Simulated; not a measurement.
# Electron–phonon scattering in ScOs2 (P6_3/mmc), part 3 of 4

How good a conductor is ScOs2 (P6_3/mmc) when only phonons scatter, and how much computing does the answer need?

DFT PBEsol, scalar-relativistic, plane waves, PAW; PAW set soft_1.

So far. Step 3 (Tight relaxation): The largest force is now 3.6e-4 eV/Å and the largest stress component 0.0073 GPa, small enough for phonons. Step 4 (Phonons by linear response: q 2×2×1, k 4×4×2): Among the solved wavevectors the lowest mode, translations apart, is 64.4 cm⁻¹, so these are real on this k mesh. The relaxed cell has a = 5.146, c = 8.515 Å (conventional setting).

### Step 5. Resistivity: q 2×2×1, k 4×4×2, scattering 8×8×8

A first run on coarse meshes.

Contents of input.yaml:

```yaml
crystal:
  lattice:
    - [5.145736262, 0.0, 0.0]
    - [-2.572868131, 4.4563383241, 0.0]
    - [0.0, 0.0, 8.5152155545]
  atoms:
    - { symbol: Sc, position: [0.3333333333, 0.6666666667, 0.4336438347] }
    - { symbol: Sc, position: [0.6666666667, 0.3333333333, 0.5663561653] }
    - { symbol: Sc, position: [0.6666666667, 0.3333333333, 0.9336438347] }
    - { symbol: Sc, position: [0.3333333333, 0.6666666667, 0.0663561653] }
    - { symbol: Os, position: [0.1727113332, 0.3454226664, 0.75] }
    - { symbol: Os, position: [0.1727113332, 0.8272886668, 0.75] }
    - { symbol: Os, position: [0.3454226664, 0.1727113332, 0.25] }
    - { symbol: Os, position: [0.8272886668, 0.6545773336, 0.25] }
    - { symbol: Os, position: [0.6545773336, 0.8272886668, 0.75] }
    - { symbol: Os, position: [0.0, 0.0, 0.0] }
    - { symbol: Os, position: [0.8272886668, 0.1727113332, 0.25] }
    - { symbol: Os, position: [0.0, 0.0, 0.5] }
kpoints:
  mp_grid: { grid: [4, 4, 2] }
hamiltonian:
  xc: pbesol
  pseudopotentials: { kind: paw, paw: { folder: soft_1 }, xc_functional: pbe }
scf:
  occupations: { method: methfessel_paxton, width: 0.2 }
output:
  eigenvalues: true
phonons:
  method: dfpt
  qmesh: [2, 2, 1]
  temperatures: { t_max: 1000, t_step: 50 }
  qpath:
    path:
      - [[0.0, 0.0, 0.0], [0.5, 0.0, 0.0], [0.33333333, 0.33333333, 0.0], [0.0, 0.0, 0.0], [0.0, 0.0, 0.5], [0.5, 0.0, 0.5], [0.33333333, 0.33333333, 0.5], [0.0, 0.0, 0.5]]
      - [[0.5, 0.0, 0.5], [0.5, 0.0, 0.0]]
      - [[0.33333333, 0.33333333, 0.5], [0.33333333, 0.33333333, 0.0]]
    npoints: 10
  electrical_resistivity:
    mesh: [8, 8, 8]
    temperatures: [20.0, 50.0, 80.0, 100.0, 150.0, 200.0, 273.0, 300.0, 400.0, 500.0, 600.0, 800.0]
  superconductivity: { mesh: [8, 8, 8], eliashberg_equations: false }
  electron_occupations: "off"
```

The run is started by

```bash
$ dft run input.yaml --threads 8 --pin off --max-ram 20480MiB --backend cpu --events-out ev --progress --plain --runs-dir out
```

Numbers of over 12 decimals in the logs are rounded to 6 here.

What it wrote:

```text
[...]
Crystal: 12 atoms, lattice volume = 195.264 Å³
Basis set: ecut = 420 eV, 3851 PW (Γ), exchange–correlation on 72×72×120 points (8 copies of the dense FFT grid, shifted against one another)
Bands: 104, of which v1, the nominal top of the filled ones, is band 86 counted from 1 (85 counted from 0)
Symmetry: 24 space group operations
k-points: 8 of 32
[...]
SCF iter   1: F=—  HF=-98479.440251 eV  |F-HF|=—  |Δ(HF+E_count)|=         —  Δρ=1.50e-1  dr2=1.03e2  ethr=3.10e-3  ⟨swp⟩=4.1  Hψ=2527  notcnv=0
[...]
SCF iter  12: F=-98468.377232 eV  HF=-98468.377232 eV  |F-HF|=1.46e-11  |Δ(HF+E_count)|=  1.46e-11  S|Δr|=    0.00e0  Δρ=3.38e-8  dr2=2.45e-12  ethr=1.00e-12  ⟨swp⟩=12.2  Hψ=3711  notcnv=0
SCF 1 converged in 12 iterations: F = -98468.377232 eV  dr2 = 2.45e-12
[...]
SCF iter   1: F=—  HF=-98479.440251 eV  |F-HF|=—  |Δ(HF+E_count)|=         —  Δρ=1.50e-1  dr2=1.03e2  ethr=3.10e-3  ⟨swp⟩=4.1  Hψ=2527  notcnv=0
[...]
SCF iter  12: F=-98468.377232 eV  HF=-98468.377232 eV  |F-HF|=1.46e-11  |Δ(HF+E_count)|=  1.46e-11  S|Δr|=    0.00e0  Δρ=3.35e-8  dr2=2.40e-12  ethr=1.00e-12  ⟨swp⟩=2.8  Hψ=1547  notcnv=0
SCF 2 converged in 12 iterations: F = -98468.377232 eV  dr2 = 2.40e-12
[...]
SCF converged after 12 iterations
[...]
Free energy (F): -98468.377232 eV
[...]
Internal energy: -98468.383382 eV  (E = F + TS)
E sigma→0 (E₀):  -98468.378769 eV
Entropy (-TS):   0.006150 eV (0.512 meV/atom)
Fermi energy:    19.284894 eV
[...]
--- Band table (eV; the first three rows and the last of 8) ---
  k-point 0: bands = [... 82 lower, 19.1700, 19.3026, 19.3885, 19.3885, 19.4203, 19.5750, 19.8092, 19.9086, ... 14 higher]
  k-point 1: bands = [... 82 lower, 19.3066, 19.3066, 19.4963, 19.4963, 19.7153, 19.7153, 19.7153, 19.7153, ... 14 higher]
  k-point 2: bands = [... 82 lower, 18.7794, 19.0741, 19.4028, 19.6661, 19.6706, 19.6720, 19.7378, 19.8980, ... 14 higher]
  k-point 7: bands = [... 82 lower, 18.3391, 18.3391, 18.5888, 18.5888, 19.1828, 19.1828, 19.5916, 19.5916, ... 14 higher]
[...]
ASR residual: 1.717e-5 → 0.000e0 eV/Å²; symmetrization residual: 1.147e-7 eV/Å²
[...]
--- Phonons (arbitrary-q DFPT): 2 irreducible q on the 2×2×1 mesh ---
[...]
interpolated dispersion: 93 rows × 36 modes
[...]
--- Electrical resistivity: potentials and phonons of a 2×2×1 supercell ---
  scattering by harmonic phonons alone, with no dipole-dipole term; scattering by other electrons, impurities, surfaces and spin disorder is left out, and so is spin–orbit coupling
  the resistivity is that of a variational response, whose dependence on the energy is improved iteratively
  at the Fermi level of each mesh (of a tensor a third of its trace):
           mesh   spin    states/(eV spin)  plasma energy (eV)         λ      λ_tr    ħω_log (meV)
          8×8×8                     5.5655              3.9051    0.7692    0.7567          15.018
          4×4×4                    33.7887              4.1019    1.8313    4.5065          16.089
  resistivity on the deck's mesh, µΩ·cm:
     T (K)       trace/3  mesh converged            xx            yy            zz    lowest order   relaxation time
     20.00     9.9871e-2              no     1.2407e-1     1.2407e-1     5.1475e-2       1.9442e-1         1.0354e-1
     50.00      4.3732e0              no      5.5934e0      5.5934e0      1.9329e0        5.4716e0          4.4125e0
     80.00      1.3024e1              no      1.6740e1      1.6740e1      5.5921e0        1.4428e1          1.3158e1
    100.00      1.9217e1              no      2.4722e1      2.4722e1      8.2066e0        2.0634e1          1.9427e1
    150.00      3.4077e1              no      4.3856e1      4.3856e1      1.4519e1        3.5563e1          3.4476e1
    200.00      4.7957e1              no      6.1692e1      6.1692e1      2.0488e1        4.9660e1          4.8539e1
    273.00      6.7141e1              no      8.6276e1      8.6276e1      2.8872e1        6.9343e1          6.7983e1
    300.00      7.4048e1              no      9.5104e1      9.5104e1      3.1937e1        7.6445e1          7.4984e1
    400.00      9.8939e1              no      1.2678e2      1.2678e2      4.3256e1        1.0211e2          1.0022e2
    500.00      1.2279e2              no      1.5687e2      1.5687e2      5.4640e1        1.2681e2          1.2442e2
    600.00      1.4559e2              no      1.8532e2      1.8532e2      6.6134e1        1.5057e2          1.4753e2
    800.00      1.8813e2              no      2.3744e2      2.3744e2      8.9497e1        1.9533e2          1.9067e2
  mean free path at 20 K (of a tensor a third of its trace): 2092 nm by what each carries, 1457 by the Fermi surface alone
  Hall coefficient in a weak field at 20 K (a third of the trace): 5.626e-12 m³/C (as a tensor it moves by 37.1 % between the two finest meshes); by each state's relaxation time: 8.478e-12 m³/C; by a constant relaxation time: -3.071e-11 m³/C
[...]
the resistivity times a path that all electrons share, by the Fermi surface of the deck's mesh alone (a third of the trace): 1.532e-15 Ω·m²
  not converged in the mesh (λ; λ_tr; the resistivity at 20 K by 22.04 %; the resistivity at 50 K by 9.29 %; the resistivity at 80 K by 13.35 %; the resistivity at 100 K by 14.56 %; the resistivity at 150 K by 11.52 %; the resistivity at 200 K by 8.66 %; the resistivity at 273 K by 6.36 %; the resistivity at 300 K by 6.24 %; the resistivity at 400 K by 5.71 %; the resistivity at 500 K by 5.73 %; the resistivity at 60 [...]
  vibrations of 4 cells: unjudged by the run; compare a larger repeat
  the changes of the potential over all sites missed a rigid shift's by 0.00 % (the site terms' by 0.02 %)
  between the force constants' wavevectors the phonons are obtained by Fourier interpolation alone: phonons.electron_occupations is off
--- Superconductivity: potentials and phonons of a 2×2×1 supercell ---
  pairing by harmonic phonons, in the closed forms alone; spin fluctuations are left out, and so is spin–orbit coupling
           mesh         λ    ħω_log (meV)  μ* declared at (meV)
          8×8×8    0.7692          15.018               16.943
          4×4×4    1.8313          16.089               18.693
  λ by the species' shares of the modes' patterns: Sc 0.1351, Os 0.6341
  transition temperature on the deck's mesh (K), isotropic and anisotropic, restricted to the Fermi surface (FSR) and over the full bandwidth (FBW), and the last with the density of states resolved in a narrower window:
        μ*   McMillan   Allen–Dynes      iso. FSR      iso. FBW    aniso. FSR    aniso. FBW  narrow window
      0.08      8.603         8.994             -             -             -             -              -
      0.10      7.522         7.833             -             -             -             -              -
      0.12      6.489         6.735             -             -             -             -              -
      0.13      5.993         6.210             -             -             -             -              -
      0.14      5.511         5.704             -             -             -             -              -
      0.16      4.597         4.746             -             -             -             -              -
      0.20      2.989         3.072             -             -             -             -              -
  not judged without the Eliashberg equations: between neighbouring meshes, the two finest first, λ moves by 138.09 %
  vibrations of 4 cells: unjudged by the run; compare a larger repeat
[...]
```

Run time: 5.8 min. Hardware: 8 threads of Arm Neoverse V2, shared host; peak memory 5.2 GiB.

This step gave:

* resistivity at 300 K: 74.05 μΩ cm, mean of the axes
* coupling constant λ: 0.7692
* density of states at the Fermi level: 5.565 states/eV a spin and cell
* log mean phonon energy ħω_log: 15.02 meV
* transport coupling constant λ_tr: 0.7647, 0.7647, 0.7407 (xx, yy, zz)
* Drude plasma energy: 3.027, 3.027, 5.236 eV (xx, yy, zz)
* resistivity times mean free path: 20.04, 20.04, 5.88 × 10⁻¹⁶ Ω m² (xx, yy, zz)
* second-moment phonon energy ħω₂: 16.94 meV

The Eliashberg function α²F has structure finer than the step of the table below, so its rows give means over 1 meV, whole bins alone (the curve runs from 0.127 to 32.3 meV). Peaks (meV: height): α²F 12.3: 1.05, 15.8: 0.818, 17.9: 0.746, 20.9: 0.393, 30.0: 0.292, 31.3: 0.188; α²F tr 12.3: 1.01, 15.8: 0.910, 17.9: 0.748, 20.9: 0.479, 29.5: 0.292, 31.3: 0.209.

The Eliashberg function α²F by phonon energy; means over each step:

```
phonon energy (meV)      α²F   α²F tr
                  1   2.3e-5        0
                  2   3.0e-4   9.9e-5
                  3  0.00161   6.2e-4
                  4  0.00423  0.00215
                  5  0.00847  0.00536
                  6   0.0154   0.0117
                  7   0.0268   0.0224
                  8   0.0478   0.0420
                  9   0.0700   0.0684
                 10    0.189    0.168
                 11    0.382    0.340
                 12    0.672    0.651
                 13    0.439    0.413
                 14    0.149    0.146
                 15    0.318    0.332
                 16    0.640    0.671
                 17    0.351    0.376
                 18    0.579    0.568
                 19    0.244    0.270
                 20    0.113    0.129
                 21    0.312    0.350
                 22    0.206    0.218
                 23    0.177    0.171
                 24    0.190    0.173
                 25    0.101    0.103
                 26    0.103    0.112
                 27   0.0414   0.0425
                 28   0.0887   0.0888
                 29    0.229    0.213
                 30    0.219    0.207
                 31   0.0932    0.105
```

By its own test the run is not converged in the mesh. λ = 0.769 and 74.0 μΩ cm at 300 K. The run's own test puts 6 % between its two finest meshes on the component of the resistivity at 300 K that moves most, so it is not converged. By the run's own test λ moves by 138 % between its two finest scattering meshes.

### Step 6. Coupling and resistivity: q 3×3×1, k 6×6×3, scattering 8×8×8

The next rung changes the q mesh, which sets the reach of the force constants and couplings; the k mesh of the density and its response; the phonon self-energy between the q points, now taken in.

Edit input.yaml of step 5 so:

```diff
@@ -19,3 +19,3 @@
 kpoints:
-  mp_grid: { grid: [4, 4, 2] }
+  mp_grid: { grid: [6, 6, 3] }
 hamiltonian:
@@ -29,3 +29,3 @@
   method: dfpt
-  qmesh: [2, 2, 1]
+  qmesh: [3, 3, 1]
   temperatures: { t_max: 1000, t_step: 50 }
@@ -40,3 +40,2 @@
     temperatures: [20.0, 50.0, 80.0, 100.0, 150.0, 200.0, 273.0, 300.0, 400.0, 500.0, 600.0, 800.0]
-  superconductivity: { mesh: [8, 8, 8], eliashberg_equations: false }
-  electron_occupations: "off"
+  superconductivity: { mesh: [8, 8, 8] }
```

What it wrote:

```text
[...]
Crystal: 12 atoms, lattice volume = 195.264 Å³
Basis set: ecut = 420 eV, 3851 PW (Γ), exchange–correlation on 72×72×120 points (8 copies of the dense FFT grid, shifted against one another)
Bands: 104, of which v1, the nominal top of the filled ones, is band 86 counted from 1 (85 counted from 0)
Symmetry: 24 space group operations
k-points: 14 of 108
[...]
SCF iter   1: F=—  HF=-98479.505841 eV  |F-HF|=—  |Δ(HF+E_count)|=         —  Δρ=1.52e-1  dr2=1.05e2  ethr=3.10e-3  ⟨swp⟩=4.1  Hψ=4423  notcnv=0
[...]
SCF iter  12: F=-98468.301209 eV  HF=-98468.301209 eV  |F-HF|=1.46e-11  |Δ(HF+E_count)|=    0.00e0  S|Δr|=    0.00e0  Δρ=2.97e-8  dr2=1.97e-12  ethr=1.00e-12  ⟨swp⟩=12.2  Hψ=6458  notcnv=0
SCF 1 converged in 12 iterations: F = -98468.301209 eV  dr2 = 1.97e-12
[...]
SCF iter   1: F=—  HF=-98479.505841 eV  |F-HF|=—  |Δ(HF+E_count)|=         —  Δρ=1.52e-1  dr2=1.05e2  ethr=3.10e-3  ⟨swp⟩=4.1  Hψ=4423  notcnv=0
[...]
SCF iter  12: F=-98468.301209 eV  HF=-98468.301209 eV  |F-HF|=4.37e-11  |Δ(HF+E_count)|=    0.00e0  S|Δr|=    0.00e0  Δρ=2.96e-8  dr2=1.95e-12  ethr=1.00e-12  ⟨swp⟩=3.0  Hψ=3074  notcnv=0
SCF 2 converged in 12 iterations: F = -98468.301209 eV  dr2 = 1.95e-12
[...]
SCF converged after 12 iterations
[...]
Free energy (F): -98468.301209 eV
[...]
Internal energy: -98468.269589 eV  (E = F + TS)
E sigma→0 (E₀):  -98468.293304 eV
Entropy (-TS):   -0.031620 eV (-2.635 meV/atom)
Fermi energy:    19.304390 eV
Step filling:    the computed levels leave a gap of 0.0016 eV = 0.0 smearing widths at the electron count; against every level under it full and every level over it empty, smearing changes F+E_penalty+E_count by -25.551 meV and its σ→0 estimate by -17.646 meV
[...]
--- Band table (eV; the first three rows and the last of 14) ---
  k-point 0: bands = [... 82 lower, 19.1697, 19.2991, 19.3871, 19.3871, 19.4188, 19.5731, 19.8076, 19.9022, ... 14 higher]
  k-point 1: bands = [... 82 lower, 19.3154, 19.3154, 19.4564, 19.5335, 19.7117, 19.7117, 19.7196, 19.7196, ... 14 higher]
  k-point 2: bands = [... 82 lower, 19.0317, 19.3176, 19.3401, 19.5972, 19.6235, 19.7830, 19.7848, 19.9261, ... 14 higher]
  k-point 13: bands = [... 82 lower, 18.3115, 18.3115, 18.3562, 18.9309, 19.0174, 19.0174, 19.6389, 19.6389, ... 14 higher]
[...]
ASR residual: 1.556e-5 → 0.000e0 eV/Å²; symmetrization residual: 1.264e-7 eV/Å²
[...]
--- Phonons (arbitrary-q DFPT): 3 irreducible q on the 3×3×1 mesh ---
[...]
interpolated dispersion: 93 rows × 36 modes
[...]
--- Electrical resistivity: potentials and phonons of a 3×3×1 supercell ---
[...]
at the Fermi level of each mesh (of a tensor a third of its trace):
[...]
8×8×8                     5.5604              3.9025    0.8904    0.8831          13.633
          4×4×4                    28.6202              4.1030    2.2532    4.7614          15.129
  resistivity on the deck's mesh, µΩ·cm:
[...]
20.00     1.8441e-1              no     2.2883e-1     2.2883e-1     9.5556e-2       3.5565e-1         1.9001e-1
     50.00      5.9854e0              no      7.6445e0      7.6445e0      2.6673e0        7.4011e0          6.0377e0
     80.00      1.6431e1              no      2.1095e1      2.1095e1      7.1009e0        1.8133e1          1.6586e1
    100.00      2.3654e1              no      3.0406e1      3.0406e1      1.0149e1        2.5381e1          2.3887e1
    150.00      4.0786e1              no      5.2474e1      5.2474e1      1.7409e1        4.2704e1          4.1212e1
    200.00      5.6799e1              no      7.3066e1      7.3066e1      2.4265e1        5.9095e1          5.7413e1
    273.00      7.9049e1              no      1.0160e2      1.0160e2      3.3947e1        8.2058e1          7.9939e1
    300.00      8.7091e1              no      1.1189e2      1.1189e2      3.7501e1        9.0357e1          8.8082e1
    400.00      1.1603e2              no      1.4873e2      1.4873e2      5.0616e1        1.2034e2          1.1739e2
    500.00      1.4375e2              no      1.8371e2      1.8371e2      6.3825e1        1.4917e2          1.4551e2
    600.00      1.7017e2              no      2.1667e2      2.1667e2      7.7157e1        1.7683e2          1.7230e2
    800.00      2.1926e2              no      2.7679e2      2.7679e2      1.0420e2        2.2872e2          2.2212e2
[...]
vibrations of 9 cells: unjudged by the run; compare a larger repeat
[...]
at the force constants' own smearing the fine mesh and the k-points of their solves give squared frequencies that differ by 31.7 % of the larger at the most, at (0.3333, 0.3333, 0)
--- Superconductivity: potentials and phonons of a 3×3×1 supercell ---
           mesh         λ    ħω_log (meV)  μ* declared at (meV)
          8×8×8    0.8904          13.633               15.656
          4×4×4    2.2532          15.129               18.170
  λ by the species' shares of the modes' patterns: Sc 0.1331, Os 0.7573
  with the Fermi level up to 32.5 meV (the hardest mode) off, states and modes as they are: density of states 5.1527 to 8.6661 /eV of one spin and cell, λ 0.7998 to 1.3002
[...]
0.08     10.133        10.722        10.343        11.794        10.786        12.113         12.099
      0.10      9.093         9.573         9.099        10.458         9.556        10.802         10.787
      0.12      8.082         8.472         7.923         9.182         8.393         9.549          9.534
      0.13      7.589         7.940         7.363         8.567         7.838         8.946          8.930
      0.14      7.105         7.421         6.821         7.970         7.301         8.359          8.342
      0.16      6.170         6.423         5.798         6.827         6.284         7.237          7.218
      0.20      4.446         4.603         4.005         4.778         4.491         5.223          5.202
  isotope coefficients −∂ln Tc/∂ln M under μ* = 0.13, the force constants as they are, of the isotropic transitions restricted to the Fermi surface and over the full bandwidth: Sc 0.035 and 0.037, Os 0.401 and 0.405
  gaps at the Fermi level over the full bandwidth under μ* = 0.1, 2.700 K: 0.710 to 2.504 meV
[...]
not converged in the mesh (λ, the transition temperature): between neighbouring meshes, the two finest first, λ moves by 153.04 % and the anisotropic transition temperature over the full bandwidth at μ* = 0.13 by 94.72 %; converged means that the two finest part by at most 2.00 % and 5.00 %
  vibrations of 9 cells: unjudged by the run; compare a larger repeat
[...]
```

Wall time 20 min (8 threads); peak memory 13 GiB.

Numbers from this step:

```
zero point energy                                 : 0.3354 eV/cell
highest frequency, solved or plainly interpolated : 259.6 cm⁻¹
Debye temperature (second moment)                 : 301 K
resistivity at 300 K                              : 87.09 μΩ cm, mean of the axes
coupling constant λ                               : 0.8904
density of states at the Fermi level              : 5.56 states/eV a spin and cell
log mean phonon energy ħω_log                     : 13.63 meV
transport coupling constant λ_tr                  : 0.881, 0.881, 0.8873 (xx, yy, zz)
Drude plasma energy                               : 3, 3, 5.262 eV (xx, yy, zz)
resistivity times mean free path                  : 20.28, 20.28, 5.85 × 10⁻¹⁶ Ω m² (xx, yy, zz)
second-moment phonon energy ħω₂                   : 15.66 meV
```

[end of part 3 of 4]

[Logs are printed without paths, hosts, clocks, repeated set-up lines and the standing remarks that a program may print on its own settings, such as how far it seeks lower states.]

[Hosts, paths, dates, database ids (printed as entryN), source tags and the programs' standing remarks are cut or masked in the printed files.]
